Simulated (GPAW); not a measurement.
# Re chain with one Cu atom in line: current against bias, fitted and tested on a withheld row

System: Re chain with one Cu atom in line, 14 Re and 1 Cu in the cell. Cell as run: a = 9.000, b = 9.000, c = 33.800 Å, angles 90.0, 90.0, 90.0°, 15 atoms. From the study “Ballistic transport through a Re chain with one Cu atom in line, cheap and dear”.

Method: GPAW LCAO, PAW setups; Landauer transmission from Green's functions with principal layers (ASE), zero bias; GPAW LCAO, PAW setups; Landauer transmission from Green's functions with principal layers (ASE), zero bias (GPAW 26.7.0). Settings shared by all rows: DZP basis, PBE, grid spacing 0.2 Å, smearing width 0.1 eV, energies (-3, 3, 0.075) eV, broadening 0.0001 eV, 1×1×3 SCF mesh, 10 k-points along the leads, period 11.25 Å, temperature 300 K. The geometry was built from estimated bond lengths and not relaxed, so the numbers describe this model structure. The run had no spin polarisation, so a magnetic state, which chains and small molecules with open shells often have, wasn't tested. Spin-orbit coupling is left out, which matters for the heavy atoms here. The currents use the zero-bias T(E) throughout, which holds only while the bias is small against the distance to the nearest feature.

Current through one cell, from the zero-bias transmission. not self-consistent under bias; the bias window is split evenly.

Computed values, one withheld:

| bias (V) | current (μA) |
| --- | --- |
| 0.1 | 13.1 |
| 0.2 | 26.1 |
| 0.5 | 65.2 |
| 1 | 129.4 |
| 1.5 | ? |
| 2 | 254.0 |

**Question.** Fit the rows given and predict the current at bias = 1.5 V.

**Law.** With a transmission fixed at zero bias and a window split evenly, the current is odd in the bias: the first term is the conductance and the next ones follow the change of the transmission across the window. In symbols, I = c1 V + c3 V³ + c5 V⁵, with current in μA.

**Fit.** Least squares on 5 rows gives c1 = 130.736, c3 = -1.468 and c5 = 0.13351.

| bias (V) | computed | fit | computed − fit |
| --- | --- | --- | --- |
| 0.1 | 13.1 | 13.07 | 0.03 |
| 0.2 | 26.1 | 26.14 | -0.04 |
| 0.5 | 65.2 | 65.19 | 0.01 |
| 1 | 129.4 | 129.40 | 0.00 |
| 2 | 254.0 | 254.00 | 0.00 |

In this fit the linear term is a conductance of 1.69 G₀ (G₀ = 77.48 μS).

**Prediction.** At bias = 1.5 V the law predicts 192.16 μA. The computed value is 192.2 μA, within one unit of its last digit of the prediction. The row lies between fitted rows, so this is an interpolation. The miss is of the size of the rounding of the printed values.

Run time: 6.2 min on 1 thread of AMD EPYC 7R43 (Zen 3), shared host (GPAW, transmission, PBE, LCAO, CuRe14, 15 atoms, k-mesh 1×1×3, basis dzp, transverse mesh 1×1).

[Hosts, paths, dates, database ids (printed as entryN), source tags and the programs' standing remarks are cut or masked in the printed files.]
